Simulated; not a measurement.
# Bi2Se3 quintuple layer bilayer (AA) in a perpendicular field

Aim: how the Bi2Se3 quintuple layer bilayer (AA) screens a field along its normal, and what the field does to its bands. A positive field points along +c.

Program: an electronic-structure code. Level of theory: plane-wave DFT, PBE-D3(BJ), built-in PAW, in the first sound run; inputs show where later runs differ. Results are calculated unless marked as measured.

Most raw output is cut from this account.

### Step 1. Starting point

The cell holds 10 atoms: 6 Se and 4 Bi. Cell: a = 4.190 Å, b = 4.190 Å, c = 66.000 Å, α = 90.0°, β = 90.0°, γ = 120.0°. Regions: layer 1: Bi2Se3 quintuple layer, 5 atoms (3 Se and 2 Bi); layer 2: Bi2Se3 quintuple layer, 5 atoms (3 Se and 2 Bi). Vacuum lies along c.

### Step 2. Relaxing the slab

The starting cell is a guess, so the in-plane lattice and the atoms are relaxed first, with the slab cut off from its images along the normal.

Input file input.yaml:

```yaml
crystal:
  lattice:
    - [4.19, 0.0, 0.0]
    - [-2.095, 3.6286464419, 0.0]
    - [0.0, 0.0, 65.9999999972]
  atoms:
    - { symbol: Se, position: [0.3333333333, 0.6666666667, 0.3674242424] }
    - { symbol: Bi, position: [0.6666666667, 0.3333333333, 0.3924242424] }
    - { symbol: Se, position: [0.0, 0.0, 0.421969697] }
    - { symbol: Bi, position: [0.3333333333, 0.6666666667, 0.4515151515] }
    - { symbol: Se, position: [0.6666666667, 0.3333333333, 0.4765151515] }
    - { symbol: Se, position: [0.3333333333, 0.6666666667, 0.5234848485] }
    - { symbol: Bi, position: [0.6666666667, 0.3333333333, 0.5484848485] }
    - { symbol: Se, position: [0.0, 0.0, 0.578030303] }
    - { symbol: Bi, position: [0.3333333333, 0.6666666667, 0.6075757576] }
    - { symbol: Se, position: [0.6666666667, 0.3333333333, 0.6325757576] }
  periodic: [true, true, false]
kpoints:
  mp_grid: { grid: [12, 12, 1] }
hamiltonian:
  xc: pbe
  dispersion: d3bj
scf:
  occupations: { method: fermi_dirac, width: 0.05 }
  convergence: { dr2_threshold: 1.0e-09 }
relax:
  f_tol: 0.004
  max_steps: 90
  cell: {}
output:
  write_potential: true
  write_density: true
  volumetric_format: npy
```

Started as:

```bash
$ dft run input.yaml --threads 4 --pin off --max-ram 12288MiB --backend cpu --events-out ev --progress --plain --runs-dir out
```

Wall time 4.8 min (4 threads of Arm Neoverse V1, shared host); peak memory 3 GiB.

Relaxation path:

| step | energy less that of the first step (eV) | largest force component (eV/Å) | volume (Å³) |
| --- | --- | --- | --- |
| 1 | 0.0000 | 0.6572 | 1003.47 |
| 2 | -0.1050 | 0.5545 | 974.14 |
| 3 | -0.2112 | 0.0280 | 971.36 |
| 4 | -0.2155 | 0.0454 | 970.12 |
| 5 | -0.2171 | 0.0100 | 973.16 |
| 6 | -0.2172 | 0.0010 | 973.01 |
| 7* | -0.2159 | 0.0010 | 973.01 |

Relaxation steps marked * repeat the geometry before them on a plane-wave basis chosen anew for their cell, so energy and pressure can jump there.

Forces are held to the 12 operations that the run works with; a distortion that breaks them can't arise in this run.

| cell as run | before | after | change |
| --- | --- | --- | --- |
| a (Å) | 4.190 | 4.126 | -1.5 % |
| b (Å) | 4.190 | 4.126 | -1.5 % |

The atoms that moved most (Å, along periodic axes as changes of fractional coordinates times the final cell, across vacuum about the mean position):

| atom | dx | dy | dz | length |
| --- | --- | --- | --- | --- |
| Se10 | 0.000 | 0.000 | -0.311 | 0.311 |
| Se1 | 0.000 | 0.000 | 0.311 | 0.311 |
| Bi9 | 0.000 | 0.000 | -0.240 | 0.240 |
| Bi2 | 0.000 | 0.000 | 0.240 | 0.240 |
| Se3 | 0.000 | 0.000 | 0.226 | 0.226 |
| Se8 | 0.000 | 0.000 | -0.226 | 0.226 |
| Bi7 | 0.000 | 0.000 | -0.206 | 0.206 |
| Bi4 | 0.000 | 0.000 | 0.206 | 0.206 |

The lattice constant a goes from 4.190 to 4.126 Å.

### Step 3. Atoms held, field 0, start network

A sawtooth potential applies the field, turning back in the middle of the vacuum. With the dipole correction the typed value is the field outside the slab. The induced dipole is small, so the SCF threshold is tight.

The cell differs from the one that the last finished run ended in (c 66.000 → 34.877 Å).

Input file input.yaml:

```yaml
crystal:
  lattice:
    - [4.125934122, 0.0, 0.0]
    - [-2.062967061, 3.573163764, 0.0]
    - [0.0, 0.0, 34.8774805162]
  atoms:
    - { symbol: Se, position: [0.3333333333, 0.6666666667, 0.2580461624] }
    - { symbol: Bi, position: [0.6666666667, 0.3333333333, 0.3033077881] }
    - { symbol: Se, position: [0.0, 0.0, 0.3588184191] }
    - { symbol: Bi, position: [0.3333333333, 0.6666666667, 0.4141651297] }
    - { symbol: Se, position: [0.6666666667, 0.3333333333, 0.4594308503] }
    - { symbol: Se, position: [0.3333333333, 0.6666666667, 0.5405691497] }
    - { symbol: Bi, position: [0.6666666667, 0.3333333333, 0.5858348703] }
    - { symbol: Se, position: [0.0, 0.0, 0.6411815809] }
    - { symbol: Bi, position: [0.3333333333, 0.6666666667, 0.6966922119] }
    - { symbol: Se, position: [0.6666666667, 0.3333333333, 0.7419538376] }
kpoints:
  mp_grid: { grid: [12, 12, 1] }
  band_path:
    path: [[0, 0, 0], [0.5, 0, 0], [0.33333333, 0.33333333, 0], [0, 0, 0]]
    npoints: 16
hamiltonian:
  xc: pbe
  dispersion: d3bj
scf:
  occupations: { method: fermi_dirac, width: 0.05 }
  convergence: { dr2_threshold: 1.0e-10 }
efield:
  axis: 3
  dipole_correction: true
  ramp_position: 0.97
  ramp_width: 0.06
  amplitude: 0
output:
  dos: { projected: true, e_range: [-6, 5] }
  bader: true
  write_potential: true
  write_density: true
  volumetric_format: npy
  elf: true
```

The job ended after 1.9 min (4 threads; peak memory 2.4 GiB).

Numbers from this step:

| Quantity | Value |
| --- | --- |
| dipole along the normal | 2.68e-6 e·Å |
| gap along the path | 0.6159 eV |
| smallest direct gap along the path | 0.6471 eV |
| ionisation energy, upper face | 5.637 eV |
| electron affinity, upper face | 5.021 eV |
| gap, the smaller of path and mesh | 0.6159 eV |

Running mean over a fixed 2.8 Å (it still follows the layers) of the planar mean; the ramp of the sawtooth is left out. Table of electron's electrostatic potential energy less the Fermi level by z:

| z (Å) | electron's electrostatic potential energy less the Fermi level (eV) |
| --- | --- |
| 4 | 5.30 |
| 5 | 5.30 |
| 6 | 5.27 |
| 7 | 4.60 |
| 8 | 2.14 |
| 9 | -2.03 |
| 10 | -6.22 |
| 11 | -5.96 |
| 12 | -3.43 |
| 13 | -3.33 |
| 14 | -5.95 |
| 15 | -6.24 |
| 16 | -2.24 |
| 17 | 1.08 |
| 18 | 0.942 |
| 19 | -2.98 |
| 20 | -6.27 |
| 21 | -5.83 |
| 22 | -2.85 |
| 23 | -3.94 |
| 24 | -6.05 |
| 25 | -6.11 |
| 26 | -1.31 |
| 27 | 2.49 |
| 28 | 4.80 |
| 29 | 5.28 |
| 30 | 5.30 |
| 31 | 5.30 |

The density of states has structure finer than the step of the table below, so its rows give means over 0.2 eV, whole bins alone (the curve runs from -6 to 2.27 eV). Peaks (eV: height): -2.61: 13.9, -1.92: 19.6, -1.70: 17.1, -1.64: 17.0, -1.40: 16.4, -0.93: 14.4, 1.86: 12.4.

The density of states by energy, zero at the Fermi level of the run, which the smearing sets inside the gap; means over each step:

| energy (eV) | density of states (states/eV a cell) |
| --- | --- |
| -5.6 | 0 |
| -5.4 | 0.483 |
| -5.2 | 3.17 |
| -5.0 | 5.04 |
| -4.8 | 2.87 |
| -4.6 | 4.02 |
| -4.4 | 3.68 |
| -4.2 | 5.17 |
| -4.0 | 7.30 |
| -3.8 | 9.58 |
| -3.6 | 8.00 |
| -3.4 | 9.21 |
| -3.2 | 8.52 |
| -3.0 | 8.36 |
| -2.8 | 10.4 |
| -2.6 | 11.0 |
| -2.4 | 7.10 |
| -2.2 | 6.67 |
| -2.0 | 7.85 |
| -1.8 | 9.29 |
| -1.6 | 8.68 |
| -1.4 | 12.8 |
| -1.2 | 8.93 |
| -1.0 | 8.52 |
| -0.8 | 9.01 |
| -0.6 | 4.58 |
| -0.4 | 0.609 |
| -0.2 | 0 |
| 0.0 | 0 |
| 0.2 | 5.8e-4 |
| 0.4 | 0.0542 |
| 0.6 | 0.240 |
| 0.8 | 0.553 |
| 1.0 | 2.57 |
| 1.2 | 4.48 |
| 1.4 | 6.43 |
| 1.6 | 8.21 |
| 1.8 | 7.84 |
| 2.0 | 9.36 |

Projected DOS per atom over height of the atomic layer and energy from the Fermi level. Layers: Se Bi Se Bi Se Se Bi Se Bi Se from below.

Values in states/eV, 22 rows by 10 columns, each cell a mean:
```
0.72 1.27 0.10 1.22 0.68 0.68 1.22 0.10 1.27 0.72
0.65 1.23 0.14 1.24 0.63 0.63 1.24 0.14 1.23 0.65
0.44 0.86 0.16 0.89 0.42 0.42 0.89 0.16 0.86 0.44
0.14 0.28 0.07 0.33 0.13 0.13 0.33 0.07 0.28 0.14
0.01 0.04 0.01 0.04 0.01 0.01 0.04 0.01 0.04 0.01
0.00 0.00 0.00 0.00 0.00 0.00 0.00 0.00 0.00 0.00
0.00 0.00 0.00 0.00 0.01 0.01 0.00 0.00 0.00 0.00
0.46 0.10 0.46 0.16 0.69 0.69 0.16 0.46 0.10 0.46
1.32 0.30 1.21 0.28 1.16 1.16 0.28 1.21 0.30 1.32
1.51 0.19 2.15 0.21 1.50 1.50 0.21 2.15 0.19 1.51
1.30 0.16 1.39 0.22 1.06 1.06 0.22 1.39 0.16 1.30
1.19 0.35 0.78 0.35 1.00 1.00 0.35 0.78 0.35 1.19
1.24 0.58 0.60 0.57 1.04 1.04 0.57 0.60 0.58 1.24
1.33 0.81 0.77 0.77 1.37 1.37 0.77 0.77 0.81 1.33
0.98 0.75 0.88 0.69 1.00 1.00 0.69 0.88 0.75 0.98
0.85 0.80 0.97 0.76 0.94 0.94 0.76 0.97 0.80 0.85
0.73 0.79 0.92 0.75 0.87 0.87 0.75 0.92 0.79 0.73
0.26 0.42 0.66 0.44 0.33 0.33 0.44 0.66 0.42 0.26
0.18 0.32 0.51 0.36 0.24 0.24 0.36 0.51 0.32 0.18
0.23 0.44 0.64 0.47 0.28 0.28 0.47 0.64 0.44 0.23
0.03 0.06 0.09 0.07 0.04 0.04 0.07 0.09 0.06 0.03
0.00 0.00 0.00 0.00 0.00 0.00 0.00 0.00 0.00 0.00
```
Columns: height of the atomic layer (Å) from 9 to 25.9 (not evenly spaced); rows upwards: energy from the Fermi level (eV) from -5.96 to 2.23.

Electronic bands along the path, in eV, zero at the Fermi level of the run, which the smearing sets inside the gap:

| point | band 75 | band 76 | band 77 | band 78 | band 79 | band 80 | band 81 | band 82 |
| --- | --- | --- | --- | --- | --- | --- | --- | --- |
| Γ | -1.26 | -1.22 | -1.12 | -0.36 | 0.28 | 0.48 | 1.54 | 1.54 |
| halfway | -1.35 | -1.24 | -0.72 | -0.62 | 0.94 | 1.24 | 2.02 | 2.03 |
| M | -1.50 | -1.39 | -1.38 | -1.01 | 0.95 | 1.16 | 2.06 | 2.23 |
| halfway | -1.52 | -1.24 | -0.93 | -0.79 | 1.60 | 1.63 | 1.88 | 1.96 |
| K | -1.25 | -1.25 | -0.82 | -0.82 | 1.44 | 1.87 | 2.32 | 2.32 |
| halfway | -1.07 | -0.93 | -0.82 | -0.69 | 1.44 | 1.67 | 1.73 | 1.92 |
| Γ | -1.26 | -1.22 | -1.12 | -0.36 | 0.28 | 0.48 | 1.54 | 1.54 |

Electrostatic potential energy in the ca plane at fractional y = 0.333, with atoms of Bi and Se within 0.2 Å of it. With pseudopotentials it is smooth inside the atoms' cores, unlike the true potential.

Values in eV, 6 rows by 16 columns, each cell a mean:
```
  8   8   8   8   8   8   7   4 -12 -12   4   6   4   0  -8   4
  8   8   8   8   8   8   7   1 -30 -30   1   6   6  -7  -8  -3
  8   8   8   8   8   8   7   2 -28 -28   2   6   5  -6 -12  -1
  8   8   8   8   8   8   7   4  -5  -5   4   5   3   2  -2   6
  8   8   8   8   8   8   6   3   4   5   4   3  -1   1   6   7
  8   8   8   8   8   8   6   4   4   4   4   3   0   1   5   7
```
Columns run along c (16.0 Å, from fractional 0.05 to 0.51 of the cell; values clipped at the 3rd and 97th percentile), rows up along a (4.1 Å). Atoms in or near the plane, at fractional coordinates: Bi at (0.30, 0.67), Se at (0.46, 0.67).

ELF in the ca plane at fractional y = 0.333, with atoms of Bi and Se within 0.2 Å of it. It is the smooth field of the valence electrons, not physical close to the nuclei.

Ten even steps from '0' (0.00) to '9' (0.83), each cell a mean:
```
00000000000000001234443344322443112246888841
00000000000000000011234445542111001368999983
00000000000000000000134312453100001478647996
00000000000000000000134221453100001578425997
00000000000000000000134322553100001478757995
00000000000000000012234445532221001368999972
00000000000000001345543344323453212246788740
00000000000000013577765322236775323333444200
00000000000000024688876311147886433432110001
00000000000000024688876311147886333432211000
00000000000000013567764322235775323333455310
```
Columns run along c (16.0 Å, from fractional 0.05 to 0.51 of the cell), rows up along a (4.1 Å). Atoms in or near the plane, at fractional coordinates: Bi at (0.30, 0.67), Se at (0.46, 0.67).

Valence density in the ca plane at fractional y = 0.333, with atoms of Bi and Se within 0.2 Å of it. It is the smooth field of the valence electrons, not physical close to the nuclei.

Ten steps, logarithmic in the rise over the least value, from '0' (0 e/Å³) to '9' (34 e/Å³), each cell a mean:
```
00000000000000000000001111100000000001111100
00000000000000000000012344210000000011343210
00000000000000000000013566420000000012687310
00000000000000000000013566520000000013798410
00000000000000000000013565420000000012576310
00000000000000000000001343210000000011232100
00000000000000000000001111100000000001111000
00000000000000000000110000000110000100000000
00000000000000000001110000001111111110000000
00000000000000000001110000001111111110000000
00000000000000000000010000000110000100000000
```
Columns run along c (16.0 Å, from fractional 0.05 to 0.51 of the cell), rows up along a (4.1 Å). Atoms in or near the plane, at fractional coordinates: Bi at (0.30, 0.67), Se at (0.46, 0.67).

The gap is 0.62 eV, with the valence edge 5.64 eV and the conduction edge 5.02 eV under the upper vacuum level. Spin-orbit coupling, left out in this run, matters for the bands of elements this heavy.

### Step 4. Single point, field 0.1 V/Å

input.yaml, as its differences from that of step 3:

```diff
@@ -30,8 +30,6 @@
   dipole_correction: true
-  ramp_position: 0.97
-  ramp_width: 0.06
-  amplitude: 0
+  ramp_position: 0.9685
+  ramp_width: 0.0631
+  amplitude: 0.1
 output:
-  dos: { projected: true, e_range: [-6, 5] }
-  bader: true
   write_potential: true
@@ -39,2 +37 @@
   volumetric_format: npy
-  elf: true
```

Wall time 1.7 min (4 threads); peak memory 2.1 GiB.

The dipole is 0.147 e·Å, and the gap 0.610 eV.

### Step 5. Atoms held, field -0.1 V/Å

input.yaml, as its differences from that of step 4:

```diff
@@ -32,3 +32,3 @@
   ramp_width: 0.0631
-  amplitude: 0.1
+  amplitude: -0.1
 output:
```

It took 1.7 min on 4 threads; peak memory 2.1 GiB; 6.7 min of CPU time.

The dipole is -0.147 e·Å, and the gap 0.610 eV.

### Step 6. Atoms held, field 0.5 V/Å

input.yaml, as its differences from that of step 5:

```diff
@@ -30,5 +30,5 @@
   dipole_correction: true
-  ramp_position: 0.9685
-  ramp_width: 0.0631
-  amplitude: -0.1
+  ramp_position: 0.9216
+  ramp_width: 0.1567
+  amplitude: 0.5
 output:
```

Run time: 1.7 min. Hardware: 4 threads; peak memory 2.1 GiB; 6.8 min of CPU time.

The dipole is 0.733 e·Å, and the gap 0.511 eV.

### Step 7. Single point, field -0.3 V/Å

input.yaml, as its differences from that of step 6:

```diff
@@ -30,6 +30,8 @@
   dipole_correction: true
-  ramp_position: 0.9216
-  ramp_width: 0.1567
-  amplitude: 0.5
+  ramp_position: 0.9664
+  ramp_width: 0.0672
+  amplitude: -0.3
 output:
+  dos: { projected: true, e_range: [-6, 5] }
+  bader: true
   write_potential: true
@@ -37 +39,2 @@
   volumetric_format: npy
+  elf: true
```

Wall time 2 min (4 threads); peak memory 2.4 GiB; 7.9 min of CPU time.

The dipole is -0.440 e·Å, and the gap 0.572 eV.

### Step 8. Response, atoms held

This step: plane-wave DFT, PBE-D3(BJ), built-in PAW; response to a field along the normal, atoms held.

The dipoles give the slope, and the difference of two potentials shows where the field is screened.

This step gave:

```
equivalent conductor thickness p/(ε₀AE) : 17.98 Å
distance between the outer atoms        : 16.88 Å
```

Dipole of the cell against applied field:

| applied field (V/Å) | dipole of the cell (e·Å) |
| --- | --- |
| -0.300 | -0.440 |
| -0.100 | -0.147 |
| 0.000 | 2.7e-6 |
| 0.100 | 0.147 |
| 0.500 | 0.733 |

Local field over the applied field, running mean. From the potentials at -0.1 and 0.1 V/Å; running mean over 2.5 Å. Local field over applied field against z:

z (Å), local field over applied field and a bar:
```
      4.5      0.999 ##############################
      5.0      0.996 ##############################
      5.5      0.989 ##############################
      6.0      0.968 #############################
      6.5      0.918 ############################
      7.0      0.817 ########################
      7.5      0.665 ####################
      8.0      0.491 ##############
      8.5      0.314 #########
      9.0      0.162 ####
      9.5      0.071 #
     10.0      0.037 
     10.5      0.030 
     11.0      0.034 
     11.5      0.041 
     12.0      0.040 
     12.5      0.037 
     13.0      0.036 
     13.5      0.036 
     14.0      0.031 
     14.5      0.027 
     15.0      0.029 
     15.5      0.049 #
     16.0      0.100 ##
     16.5      0.170 ####
     17.0      0.220 ######
     17.5      0.233 ######
     18.0      0.211 ######
     18.5      0.153 ####
     19.0      0.085 ##
     19.5      0.042 
     20.0      0.027 
     20.5      0.027 
     21.0      0.032 
     21.5      0.036 
     22.0      0.036 
     22.5      0.037 
     23.0      0.041 
     23.5      0.039 
     24.0      0.032 
     24.5      0.031 
     25.0      0.042 
     25.5      0.087 ##
     26.0      0.195 #####
     26.5      0.357 ##########
     27.0      0.535 ################
     27.5      0.706 #####################
     28.0      0.847 #########################
     28.5      0.935 ############################
     29.0      0.975 #############################
     29.5      0.991 ##############################
     30.0      0.997 ##############################
     30.5      0.999 ##############################
```

Electrons, planar mean, per unit field. Induced electron density against z:

| z (Å) | induced electron density (e/Å³ per V/Å) |
| --- | --- |
| 5 | 1.6e-5 |
| 6 | 1.5e-4 |
| 7 | 0.00105 |
| 8 | 0.00340 |
| 9 | 1.0e-3 |
| 10 | -2.4e-4 |
| 11 | -6.5e-5 |
| 12 | 2.2e-4 |
| 13 | -1.7e-4 |
| 14 | 3.9e-5 |
| 15 | 2.3e-4 |
| 16 | -7.3e-4 |
| 17 | -0.00145 |
| 18 | 0.00161 |
| 19 | 6.0e-4 |
| 20 | -3.9e-4 |
| 21 | 1.7e-5 |
| 22 | 1.5e-4 |
| 23 | -2.5e-4 |
| 24 | 1.7e-4 |
| 25 | -4.6e-5 |
| 26 | -0.00122 |
| 27 | -0.00327 |
| 28 | -8.4e-4 |
| 29 | -1.1e-4 |
| 30 | -1.2e-5 |

The smaller of the gaps on the path and on the k-mesh, counted as 0 under 0.03 eV. Table of gap by applied field:

| applied field (V/Å) | gap (eV) |
| --- | --- |
| -0.300 | 0.572 |
| -0.100 | 0.61 |
| 0.000 | 0.616 |
| 0.100 | 0.61 |
| 0.500 | 0.511 |

By hand: between -0.1 and 0.1 V/Å the dipole changes by 0.2930 e·Å, a slope of 1.465 e·Å²/V. A perfect conductor of thickness t has p = ε₀AEt, so t = 180.95 × 1.465 / 14.743 = 17.98 Å (e/ε₀ = 180.95 V·Å, A in Å²).

The induced dipole is that of a conductor 17.98 Å thick.

### Step 9. With spin-orbit coupling

This step: plane-wave DFT, PBE, fully relativistic PAW with spin-orbit coupling.

Heavy atoms split their bands by spin-orbit coupling, so this run uses fully relativistic files and two-component states.

input.yaml, as its differences from that of step 7:

```diff
@@ -18,11 +18,12 @@
   mp_grid: { grid: [12, 12, 1] }
-  band_path:
-    path: [[0, 0, 0], [0.5, 0, 0], [0.33333333, 0.33333333, 0], [0, 0, 0]]
-    npoints: 16
+  band_path: { path: [[0, 0, 0], [0.12, 0, 0]], npoints: 24 }
 hamiltonian:
   xc: pbe
-  dispersion: d3bj
+  pseudopotentials: { kind: paw_fr }
+magnetization:
+  noncollinear: true
+  spin_orbit: true
 scf:
   occupations: { method: fermi_dirac, width: 0.05 }
-  convergence: { dr2_threshold: 1.0e-10 }
+  convergence: { dr2_threshold: 1.0e-09 }
 efield:
@@ -30,8 +31,6 @@
   dipole_correction: true
-  ramp_position: 0.9664
-  ramp_width: 0.0672
-  amplitude: -0.3
+  ramp_position: 0.97
+  ramp_width: 0.06
+  amplitude: 0
 output:
-  dos: { projected: true, e_range: [-6, 5] }
-  bader: true
   write_potential: true
@@ -39,2 +38 @@
   volumetric_format: npy
-  elf: true
```

The job ended after 13 min (4 threads; peak memory 7.6 GiB; 52 min of CPU time).

Numbers from this step:

```yaml
energy_at_zero_smearing: -82571.9682 eV
dipole_along_the_normal: 3.07e-5 e·Å
gap_along_the_path: 0.1486 eV
smallest_direct_gap_along_the_path: 0.1973 eV
ionisation_energy_upper_face: 5.622 eV
electron_affinity_upper_face: 5.473 eV
gap_the_smaller_of_path_and_mesh: 0.1486 eV
```

(Continued in part 2 of 2.)

[Logs are printed without paths, hosts, clocks, repeated set-up lines and the standing remarks that a program may print on its own settings, such as how far it seeks lower states.]

[Hosts, paths, dates, database ids (printed as entryN), source tags and the programs' standing remarks are cut or masked in the printed files.]

[Maps of the electrostatic potential energy from the program leave out the sawtooth potential of an applied field or a dipole correction, so their vacuum need not be flat; planar profiles and work functions include it.]

[The density of states shown here was stored with 400 of the rows of the run's finer table, so its peaks can read low, often by over a quarter, or be missed, and its means over a window can be off by a tenth or more.]
